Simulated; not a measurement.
## black phosphorene 3 layers, AB: dipole of the cell against applied field, fitted and tested on a withheld row

System: black phosphorene 3 layers, AB, 12 P in the cell. Cell as run: a = 4.261, b = 3.310, c = 30.341 Å, angles 90.0, 90.0, 90.0°, 12 atoms. From the study “3-layer black phosphorene (AB) in a perpendicular field”.

Method: plane-wave DFT, PBE-D3(BJ), built-in PAW; response to a field along the normal, atoms held. The program's warnings: xc potential rough in thin density. There is no gap over 0.03 eV, with or without the field.

The table, with one value held back:

```
applied field (V/Å)  dipole of the cell (e·Å)
               -0.4                   -0.4494
               -0.3                   -0.3369
               -0.2                   -0.2246
               -0.1                   -0.1123
              -0.05                   -0.0561
                  0                    0.0000
               0.05                    0.0561
                0.1                         ?
                0.2                    0.2246
                0.3                    0.3369
                0.4                    0.4494
```

**Question.** Fit the rows given and predict the dipole of the cell at applied field = 0.1 V/Å.

**Law.** In a weak field the induced dipole is proportional to the field, so the points should lie on a straight line whose intercept is the permanent dipole. In symbols, p = c0 + c1 F, with dipole of the cell in e·Å.

**Fit.** Least squares on 10 rows: the means are -0.01 for F and -0.01123 for the value; the sums about the means are Sxx = 0.594 and Sxy = 0.667217. So c1 = Sxy/Sxx = 1.12326 and c0 = -0.01123 − c1 × (-0.01) = 2.6094e-6.

```
applied field (V/Å)  computed       fit  computed − fit
               -0.4   -0.4494  -0.44930        -0.00010
               -0.3   -0.3369  -0.33698         0.00008
               -0.2   -0.2246  -0.22465         0.00005
               -0.1   -0.1123  -0.11232         0.00002
              -0.05   -0.0561  -0.05616         0.00006
                  0    0.0000   0.00000         0.00000
               0.05    0.0561   0.05617        -0.00007
                0.2    0.2246   0.22465        -0.00005
                0.3    0.3369   0.33698        -0.00008
                0.4    0.4494   0.44931         0.00009
```

The slope, 1.12 e Å²/V, is the response of the cell; times 14.40 eV Å it is a polarisability volume α of 16.2 Å³. Over the cell's area of 14.1 Å², 4πα/A = 14.4 Å, which in a slab model is d (1 − 1/ε).

**Prediction.** At applied field = 0.1 V/Å the law predicts 0.11233 e·Å. The computed value is 0.1123 e·Å, within one unit of its last digit of the prediction. The row lies between fitted rows, so this is an interpolation. The miss is of the size of the rounding of the printed values.

Measured cost of this study's runs, whether or not they are used above (PBE-D3(BJ), P, 12 atoms, k-mesh 10×14×1, cutoff 420 eV), all on 4 threads of Intel Xeon at 2.50GHz (Skylake/Cascade Lake), shared host:

| run | runs | wall time |
| --- | --- | --- |
| SCF, bands and DOS | 1 | 2.9 min |
| SCF and bands | 10 | 2.8 to 3.6 min each |

[Logs are printed without paths, hosts, clocks, repeated set-up lines and the standing remarks that a program may print on its own settings, such as how far it seeks lower states.]

[Hosts, paths, dates, database ids (printed as entryN), source tags and the programs' standing remarks are cut or masked in the printed files.]

[Maps of the electrostatic potential energy from the program leave out the sawtooth potential of an applied field or a dipole correction, so their vacuum need not be flat; planar profiles and work functions include it.]
